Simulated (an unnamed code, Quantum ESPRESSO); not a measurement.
# 1T-CdF2, 2 layers, AB stacking in a field-effect set-up, part 3 of 8

Aim: where the induced charge goes and how the bands change when 1T-CdF2, 2 layers, AB stacking is doped by a gate.

Quantum ESPRESSO 7.5; plane-wave DFT, PBE, GBRV ultrasoft pseudopotentials; geometry by the unnamed code with PAW datasets.

So far. Step 3 (SCF with pw.x: neutral sheet, no gate): The run needed 19 iterations to bring the estimated error under 1e-07 Ry.

## 6. Bands along a path: neutral sheet, no gate

A bands run reads the converged density and follows the path given under K_POINTS.

File g0.bands.in:

```
&control
  prefix = 'g0.bands'
  outdir = './out'
  pseudo_dir = './pseudo'
  calculation = 'bands'
  tefield = .true.
  dipfield = .true.
/
&system
  ibrav = 0
  nat = 6
  ntyp = 2
  ecutwfc = 40
  ecutrho = 200
  occupations = 'smearing'
  smearing = 'fd'
  degauss = 0.004
  edir = 3
  emaxpos = 0.181542
  eopreg = 0.01
  eamp = 0.0
  nbnd = 32
/
&electrons
  conv_thr = 1e-07
  mixing_beta = 0.4
  electron_maxstep = 120
  mixing_mode = 'local-TF'
/
ATOMIC_SPECIES
  F   18.9984  f_pbe_v1.4.uspp.F.UPF
  Cd  112.4140  cd_pbe_v1.uspp.F.UPF
CELL_PARAMETERS angstrom
  3.63092335103487 0.00000000000000 -0.00000000000000
  -1.81546167551744 3.14447186119032 -0.00000000000000
  -0.00000000000000 -0.00000000000000 29.96761579060000
ATOMIC_POSITIONS crystal
  F   0.666666666667 0.333333333333 0.410132113970
  Cd  -0.000000000000 0.000000000000 0.441622511800
  F   0.333333333333 0.666666666667 0.471863489303
  F   0.000000000000 -0.000000000000 0.528136519489
  Cd  0.333333333333 0.666666666667 0.558377479098
  F   0.666666666667 0.333333333333 0.589867886341
K_POINTS crystal_b
4
  0.0000000000 0.0000000000 0.0000000000 14
  0.5000000000 0.0000000000 0.0000000000 14
  0.3333333333 0.3333333333 0.0000000000 14
  0.0000000000 0.0000000000 0.0000000000 1
```

Launch:

```bash
> cp -r out/g0.save out/g0.bands.save
> cp out/g0.xml out/g0.bands.xml
> OMP_NUM_THREADS=1 mpirun -n 4 pw.x -nk 4 -in g0.bands.in > g0.bands.out
```

Log:

```text
[banner, memory and clock lines left out]
Program PWSCF v.7.5 starts

          URL

     Presently no symmetry can be used with electric field

     Atomic positions and unit cell read from directory:
     ./out/g0.bands.save/

     G-vector sticks info

     bravais-lattice index     =            0
     lattice parameter (alat)  =       6.8615  a.u.
     unit-cell volume          =    2308.9450 (a.u.)^3
     number of atoms/cell      =            6
     number of atomic types    =            2
     number of electrons       =        52.00
     number of Kohn-Sham states=           32
     kinetic-energy cutoff     =      40.0000  Ry
     charge density cutoff     =     200.0000  Ry
     Exchange-correlation= SLA  PW   PBE  PBE
                           (   1   4   3   4   0   0   0)

     celldm(1)=   6.861451  celldm(2)=   0.000000  celldm(3)=   0.000000
     celldm(4)=   0.000000  celldm(5)=   0.000000  celldm(6)=   0.000000

     crystal axes: (cart. coord. in units of alat)
               a(1) = (   1.000000   0.000000  -0.000000 )
               a(2) = (  -0.500000   0.866025  -0.000000 )
               a(3) = (  -0.000000  -0.000000   8.253442 )

     reciprocal axes: (cart. coord. in units 2 pi/alat)
               b(1) = (  1.000000  0.577350  0.000000 )
               b(2) = (  0.000000  1.154701  0.000000 )
               b(3) = (  0.000000  0.000000  0.121162 )

     PseudoPot. # 1 for F  read from file:
     ./pseudo/f_pbe_v1.4.uspp.F.UPF
     Pseudo is Ultrasoft, Zval =  7.0
     Generated by new atomic code, or converted to UPF format
     Using radial grid of  799 points,  4 beta functions with:
                l(1) =   0
                l(2) =   0
                l(3) =   1
                l(4) =   1
     Q(r) pseudized with  8 coefficients,  rinner =    0.950   0.950   0.950

     PseudoPot. # 2 for Cd read from file:
     ./pseudo/cd_pbe_v1.uspp.F.UPF
     Pseudo is Ultrasoft + core correction, Zval = 12.0
     Generated by new atomic code, or converted to UPF format
     Using radial grid of  889 points,  6 beta functions with:
                l(1) =   0
                l(2) =   0
                l(3) =   1
                l(4) =   1
                l(5) =   2
                l(6) =   2
     Q(r) pseudized with  6 coefficients,  rinner =    1.000   1.000   1.000
                                                       1.000   1.000

     atomic species   valence    mass     pseudopotential
     F                 7.00    18.99840     F ( 1.00)
     Cd               12.00   112.41400     Cd( 1.00)

     No symmetry found

   Cartesian axes

     site n.     atom                  positions (alat units)
         1        F      tau(   1) = (   0.5000000   0.2886751   3.3850017  )
         2        Cd     tau(   2) = (  -0.0000000   0.0000000   3.6449058  )
         3        F      tau(   3) = (  -0.0000000   0.5773503   3.8944980  )
         4        F      tau(   4) = (   0.0000000   0.0000000   4.3589442  )
         5        Cd     tau(   5) = (  -0.0000000   0.5773503   4.6085362  )
         6        F      tau(   6) = (   0.5000000   0.2886751   4.8684405  )

     number of k points=    43  Fermi-Dirac smearing, width (Ry)=  0.0040
                       cart. coord. in units 2pi/alat
        k(    1) = (   0.0000000   0.0000000   0.0000000), wk =   0.0465116
        k(    2) = (   0.0357143   0.0206197   0.0000000), wk =   0.0465116
        k(    3) = (   0.0714286   0.0412393   0.0000000), wk =   0.0465116
        k(    4) = (   0.1071429   0.0618590   0.0000000), wk =   0.0465116
        k(    5) = (   0.1428571   0.0824786   0.0000000), wk =   0.0465116
        k(    6) = (   0.1785714   0.1030983   0.0000000), wk =   0.0465116
        k(    7) = (   0.2142857   0.1237179   0.0000000), wk =   0.0465116
        k(    8) = (   0.2500000   0.1443376   0.0000000), wk =   0.0465116
        k(    9) = (   0.2857143   0.1649572   0.0000000), wk =   0.0465116
        k(   10) = (   0.3214286   0.1855769   0.0000000), wk =   0.0465116
        k(   11) = (   0.3571429   0.2061965   0.0000000), wk =   0.0465116
        k(   12) = (   0.3928571   0.2268162   0.0000000), wk =   0.0465116
        k(   13) = (   0.4285714   0.2474358   0.0000000), wk =   0.0465116
        k(   14) = (   0.4642857   0.2680555   0.0000000), wk =   0.0465116
        k(   15) = (   0.5000000   0.2886751   0.0000000), wk =   0.0465116
        k(   16) = (   0.4880952   0.3092948   0.0000000), wk =   0.0465116
        k(   17) = (   0.4761905   0.3299144   0.0000000), wk =   0.0465116
        k(   18) = (   0.4642857   0.3505341   0.0000000), wk =   0.0465116
        k(   19) = (   0.4523810   0.3711537   0.0000000), wk =   0.0465116
        k(   20) = (   0.4404762   0.3917734   0.0000000), wk =   0.0465116
        k(   21) = (   0.4285714   0.4123930   0.0000000), wk =   0.0465116
        k(   22) = (   0.4166667   0.4330127   0.0000000), wk =   0.0465116
        k(   23) = (   0.4047619   0.4536324   0.0000000), wk =   0.0465116
        k(   24) = (   0.3928571   0.4742520   0.0000000), wk =   0.0465116
        k(   25) = (   0.3809524   0.4948717   0.0000000), wk =   0.0465116
        k(   26) = (   0.3690476   0.5154913   0.0000000), wk =   0.0465116
        k(   27) = (   0.3571429   0.5361110   0.0000000), wk =   0.0465116
        k(   28) = (   0.3452381   0.5567306   0.0000000), wk =   0.0465116
        k(   29) = (   0.3333333   0.5773503   0.0000000), wk =   0.0465116
        k(   30) = (   0.3095238   0.5361110   0.0000000), wk =   0.0465116
        k(   31) = (   0.2857143   0.4948717   0.0000000), wk =   0.0465116
        k(   32) = (   0.2619048   0.4536324   0.0000000), wk =   0.0465116
        k(   33) = (   0.2380952   0.4123930   0.0000000), wk =   0.0465116
        k(   34) = (   0.2142857   0.3711537   0.0000000), wk =   0.0465116
        k(   35) = (   0.1904762   0.3299144   0.0000000), wk =   0.0465116
        k(   36) = (   0.1666667   0.2886751   0.0000000), wk =   0.0465116
        k(   37) = (   0.1428571   0.2474358   0.0000000), wk =   0.0465116
        k(   38) = (   0.1190476   0.2061965   0.0000000), wk =   0.0465116
        k(   39) = (   0.0952381   0.1649572   0.0000000), wk =   0.0465116
        k(   40) = (   0.0714286   0.1237179   0.0000000), wk =   0.0465116
        k(   41) = (   0.0476190   0.0824786   0.0000000), wk =   0.0465116
        k(   42) = (   0.0238095   0.0412393   0.0000000), wk =   0.0465116
        k(   43) = (   0.0000000   0.0000000   0.0000000), wk =   0.0465116

     Dense  grid:   110403 G-vectors     FFT dimensions: (  32,  32, 256)

     Smooth grid:    78871 G-vectors     FFT dimensions: (  27,  27, 240)

[...]
k = 0.4167 0.4330 0.0000 (  9869 PWs)   bands (ev):

   -25.8567 -25.7427 -25.3623 -25.3603 -10.7473 -10.6155 -10.5690 -10.4765
   -10.1505 -10.1041 -10.0218  -9.9959  -9.9550  -9.9022  -8.6754  -8.6039
    -7.8333  -7.8054  -7.5025  -7.2990  -6.9785  -6.4396  -6.0404  -5.9497
    -5.7649  -5.7022   1.7700   1.9402   4.2146   4.2716   5.4254   5.5010

          k = 0.4048 0.4536 0.0000 (  9865 PWs)   bands (ev):

   -25.8495 -25.7476 -25.3618 -25.3599 -10.7335 -10.5779 -10.5350 -10.4542
   -10.1632 -10.1208 -10.0412 -10.0154  -9.9665  -9.9136  -8.7069  -8.6415
    -7.8097  -7.7651  -7.4466  -7.2819  -7.0333  -6.5052  -6.0234  -5.9582
    -5.7764  -5.7189   1.8166   1.9758   4.3185   4.4181   5.4937   5.5313

          k = 0.3929 0.4743 0.0000 (  9887 PWs)   bands (ev):

   -25.8415 -25.7533 -25.3614 -25.3596 -10.7199 -10.5400 -10.5011 -10.4295
   -10.1779 -10.1390 -10.0584 -10.0332  -9.9777  -9.9262  -8.7351  -8.6778
    -7.7858  -7.7188  -7.3959  -7.2695  -7.0859  -6.5805  -6.0039  -5.9648
    -5.7902  -5.7315   1.8653   2.0099   4.4314   4.5746   5.5464   5.5696

          k = 0.3810 0.4949 0.0000 (  9873 PWs)   bands (ev):

   -25.8329 -25.7598 -25.3610 -25.3593 -10.7072 -10.5041 -10.4703 -10.4016
   -10.1943 -10.1584 -10.0715 -10.0476  -9.9882  -9.9399  -8.7588  -8.7109
    -7.7627  -7.6686  -7.3605  -7.2612  -7.1245  -6.6628  -5.9824  -5.9694
    -5.8063  -5.7401   1.9144   2.0404   4.5517   4.7367   5.5336   5.6525

          k = 0.3690 0.5155 0.0000 (  9877 PWs)   bands (ev):

   -25.8238 -25.7671 -25.3608 -25.3591 -10.6963 -10.4728 -10.4464 -10.3694
   -10.2117 -10.1784 -10.0787 -10.0577  -9.9976  -9.9548  -8.7771  -8.7394
    -7.7414  -7.6165  -7.3582  -7.2562  -7.1296  -6.7489  -5.9724  -5.9594
    -5.8244  -5.7456   1.9620   2.0647   4.6776   4.8978   5.4812   5.7414

          k = 0.3571 0.5361 0.0000 (  9869 PWs)   bands (ev):

   -25.8141 -25.7752 -25.3606 -25.3589 -10.6880 -10.4486 -10.4312 -10.3342
   -10.2289 -10.1986 -10.0794 -10.0626 -10.0046  -9.9705  -8.7891  -8.7625
    -7.7233  -7.5650  -7.3900  -7.2531  -7.0977  -6.8351  -5.9741  -5.9355
    -5.8442  -5.7489   2.0057   2.0799   4.8057   5.0468   5.3899   5.8354

          k = 0.3452 0.5567 0.0000 (  9881 PWs)   bands (ev):

   -25.8042 -25.7841 -25.3605 -25.3588 -10.6829 -10.4329 -10.4245 -10.3007
   -10.2425 -10.2186 -10.0761 -10.0630 -10.0066  -9.9865  -8.7938  -8.7796
    -7.7102  -7.5170  -7.4347  -7.2507  -7.0463  -6.9169  -5.9748  -5.9114
    -5.8655  -5.7505   2.0429   2.0830   4.9270   5.1624   5.2794   5.9342

          k = 0.3333 0.5774 0.0000 (  9897 PWs)   bands (ev):

   -25.7943 -25.7937 -25.3604 -25.3587 -10.6811 -10.4261 -10.4245 -10.2850
   -10.2384 -10.2383 -10.0738 -10.0618 -10.0003 -10.0002  -8.7908  -8.7901
    -7.7050  -7.4763  -7.4761  -7.2492  -6.9873  -6.9869  -5.9750  -5.8884
    -5.8875  -5.7511   2.0697   2.0711   4.9950   5.2101   5.2105   6.0218

          k = 0.3095 0.5361 0.0000 (  9879 PWs)   bands (ev):

   -25.8163 -25.7735 -25.3605 -25.3588 -10.6873 -10.4422 -10.4293 -10.3054
   -10.2762 -10.1847 -10.0828 -10.0778 -10.0029  -9.9665  -8.7946  -8.7556
    -7.7288  -7.5152  -7.4263  -7.2717  -7.0467  -6.8617  -5.9770  -5.9332
    -5.8467  -5.7487   1.9848   2.0823   4.8228   5.0772   5.3507   5.8840

          k = 0.2857 0.4949 0.0000 (  9887 PWs)   bands (ev):

   -25.8423 -25.7540 -25.3604 -25.3587 -10.7027 -10.4686 -10.4518 -10.3286
   -10.3112 -10.1657 -10.1017 -10.0981  -9.9841  -9.9357  -8.7792  -8.6805
    -7.7745  -7.4978  -7.4166  -7.3221  -6.9863  -6.7362  -6.0053  -5.9551
    -5.8223  -5.7378   1.8017   2.0136   4.6464   4.8551   5.2448   5.9441

          k = 0.2619 0.4536 0.0000 (  9895 PWs)   bands (ev):

   -25.8718 -25.7371 -25.3598 -25.3579 -10.7225 -10.4958 -10.4888 -10.3473
   -10.3428 -10.2104 -10.1258 -10.0922  -9.9691  -9.9281  -8.7494  -8.5675
    -7.7970  -7.4526  -7.4274  -7.3238  -6.8833  -6.6156  -6.0609  -5.9526
    -5.8210  -5.7157   1.5195   1.8486   4.5385   4.6649   4.9028   5.7024

          k = 0.2381 0.4124 0.0000 (  9911 PWs)   bands (ev):

   -25.9044 -25.7242 -25.3586 -25.3551 -10.7450 -10.5381 -10.5232 -10.3724
   -10.3647 -10.2690 -10.1524 -10.1053  -9.9623  -9.9450  -8.7079  -8.4256
    -7.7791  -7.4104  -7.3903  -7.2839  -6.7727  -6.5024  -6.1232  -5.9442
    -5.8353  -5.6917   1.1580   1.5957   4.3345   4.4787   4.6964   5.1756

          k = 0.2143 0.3712 0.0000 (  9879 PWs)   bands (ev):

   -25.9395 -25.7167 -25.3570 -25.3492 -10.7722 -10.5962 -10.5575 -10.4042
   -10.3998 -10.3111 -10.1764 -10.1352  -9.9774  -9.9650  -8.6545  -8.2655
    -7.7208  -7.3485  -7.3149  -7.2184  -6.6643  -6.3994  -6.1861  -5.9312
    -5.8577  -5.6728   0.7450   1.2818   3.9650   4.2404   4.6132   4.7825

          k = 0.1905 0.3299 0.0000 (  9875 PWs)   bands (ev):

   -25.9761 -25.7150 -25.3549 -25.3397 -10.8069 -10.6601 -10.6055 -10.4773
   -10.4431 -10.3131 -10.1912 -10.1617 -10.0121  -9.9784  -8.5867  -8.0949
    -7.6308  -7.2500  -7.2325  -7.1377  -6.5606  -6.3274  -6.2253  -5.9127
    -5.8841  -5.6618   0.3057   0.9366   3.5879   3.9525   4.2250   4.5758

          k = 0.1667 0.2887 0.0000 (  9855 PWs)   bands (ev):

   -26.0131 -25.7190 -25.3521 -25.3270 -10.8497 -10.7269 -10.6666 -10.5809
   -10.4936 -10.2914 -10.1919 -10.1743 -10.0382  -9.9993  -8.5015  -7.9175
    -7.5217  -7.1526  -7.1310  -7.0540  -6.4609  -6.3520  -6.1686  -5.9106
    -5.8880  -5.6583  -0.1405   0.5845   3.2367   3.6534   3.8440   4.2356

          k = 0.1429 0.2474 0.0000 (  9823 PWs)   bands (ev):

   -26.0491 -25.7275 -25.3490 -25.3120 -10.8979 -10.7931 -10.7346 -10.6936
   -10.5559 -10.2616 -10.1782 -10.1744 -10.0514 -10.0211  -8.3970  -7.7340
    -7.4070  -7.0869  -7.0095  -6.9803  -6.4045  -6.3642  -6.0773  -5.9324
    -5.8577  -5.6607  -0.5778   0.2439   2.9197   3.3717   3.5100   3.9352

          k = 0.1190 0.2062 0.0000 (  9813 PWs)   bands (ev):

   -26.0826 -25.7386 -25.3457 -25.2961 -10.9476 -10.8543 -10.8080 -10.7982
   -10.6251 -10.2405 -10.1622 -10.1531 -10.0538 -10.0363  -8.2733  -7.5454
    -7.2988  -7.0451  -6.9287  -6.9019  -6.4493  -6.2744  -5.9814  -5.9411
    -5.8237  -5.6656  -0.9918  -0.0708   2.6412   3.1222   3.2257   3.6774

          k = 0.0952 0.1650 0.0000 (  9797 PWs)   bands (ev):

   -26.1123 -25.7507 -25.3424 -25.2807 -10.9951 -10.9060 -10.9041 -10.8633
   -10.6940 -10.2410 -10.1345 -10.1226 -10.0497 -10.0409  -8.1334  -7.3548
    -7.2057  -7.0297  -6.9077  -6.8185  -6.4832  -6.2082  -5.9209  -5.8863
    -5.7894  -5.6691  -1.3676  -0.3476   2.4046   2.9124   2.9920   3.4638

          k = 0.0714 0.1237 0.0000 (  9785 PWs)   bands (ev):

   -26.1368 -25.7620 -25.3396 -25.2673 -11.0369 -10.9863 -10.9449 -10.9162
   -10.7559 -10.2549 -10.1018 -10.0924 -10.0431 -10.0379  -7.9845  -7.1734
    -7.1302  -7.0312  -6.9208  -6.7608  -6.5133  -6.1817  -5.8635  -5.7982
    -5.7592  -5.6689  -1.6888  -0.5762   2.2137   2.7465   2.8096   3.2960

          k = 0.0476 0.0825 0.0000 (  9753 PWs)   bands (ev):

   -26.1552 -25.7712 -25.3373 -25.2569 -11.0697 -11.0474 -10.9709 -10.9561
   -10.8053 -10.2705 -10.0732 -10.0671 -10.0367 -10.0330  -7.8403  -7.0905
    -7.0607  -6.9705  -6.9630  -6.7251  -6.5520  -6.1817  -5.7929  -5.7377
    -5.7245  -5.6655  -1.9373  -0.7472   2.0727   2.6267   2.6790   3.1750

          k = 0.0238 0.0412 0.0000 (  9751 PWs)   bands (ev):

   -26.1666 -25.7771 -25.3359 -25.2504 -11.0905 -11.0850 -10.9850 -10.9809
   -10.8377 -10.2818 -10.0530 -10.0505 -10.0322 -10.0304  -7.7252  -7.0784
    -7.0487  -7.0151  -6.8237  -6.7062  -6.6115  -6.1882  -5.7392  -5.7238
    -5.6769  -5.6617  -2.0955  -0.8532   1.9860   2.5543   2.6004   3.1020

          k = 0.0000 0.0000 0.0000 (  9751 PWs)   bands (ev):

   -26.1704 -25.7791 -25.3354 -25.2481 -11.0977 -11.0977 -10.9893 -10.9893
   -10.8490 -10.2859 -10.0448 -10.0448 -10.0306 -10.0306  -7.6784  -7.0809
    -7.0407  -7.0407  -6.7016  -6.7003  -6.7003  -6.1913  -5.7195  -5.7195
    -5.6600  -5.6600  -2.1500  -0.8892   1.9567   2.5301   2.5742   3.0775

     XML data file, pseudopotentials, collected wavefunctions

[key lines of the parts left out:]
Dipole field          0.0000 Ry au,
```

Hardware: 4 MPI ranks of Arm Neoverse V1, shared host.

Numbers from this step:

```
valence top, on the run's zero       : -5.577 eV
conduction bottom, on the run's zero : -2.150 eV
gap by band count                    : 3.427 eV
```

Band numbers count within the set of bands kept for display. The electronic bands at the labelled points (eV, zero at the highest filled level of the SCF mesh; v1 is the highest filled band, c1 the lowest empty one):

```csv
point,v4,v3,v2,v1,c1,c2
Γ,-0.14,-0.14,-0.08,-0.08,3.43,4.69
halfway,-0.52,-0.31,-0.20,-0.08,5.02,5.84
M,-0.51,-0.30,-0.17,0.00,7.17,7.37
halfway,-0.46,-0.37,-0.19,-0.12,7.35,7.52
K,-0.40,-0.31,-0.31,-0.17,7.65,7.65
halfway,-0.59,-0.33,-0.31,-0.08,5.44,6.16
Γ,-0.14,-0.14,-0.08,-0.08,3.43,4.69
```

Along this path the valence top lies at M and the conduction bottom at Γ.

(Continued in part 4 of 8.)

[Logs are printed without paths, hosts, clocks, repeated set-up lines and the standing remarks that a program may print on its own settings, such as how far it seeks lower states.]

[Hosts, paths, dates, database ids (printed as entryN), source tags and the programs' standing remarks are cut or masked in the printed files.]

[Maps of the electrostatic potential energy from the unnamed code leave out the sawtooth potential of an applied field or a dipole correction, so their vacuum need not be flat; planar profiles and work functions include it.]
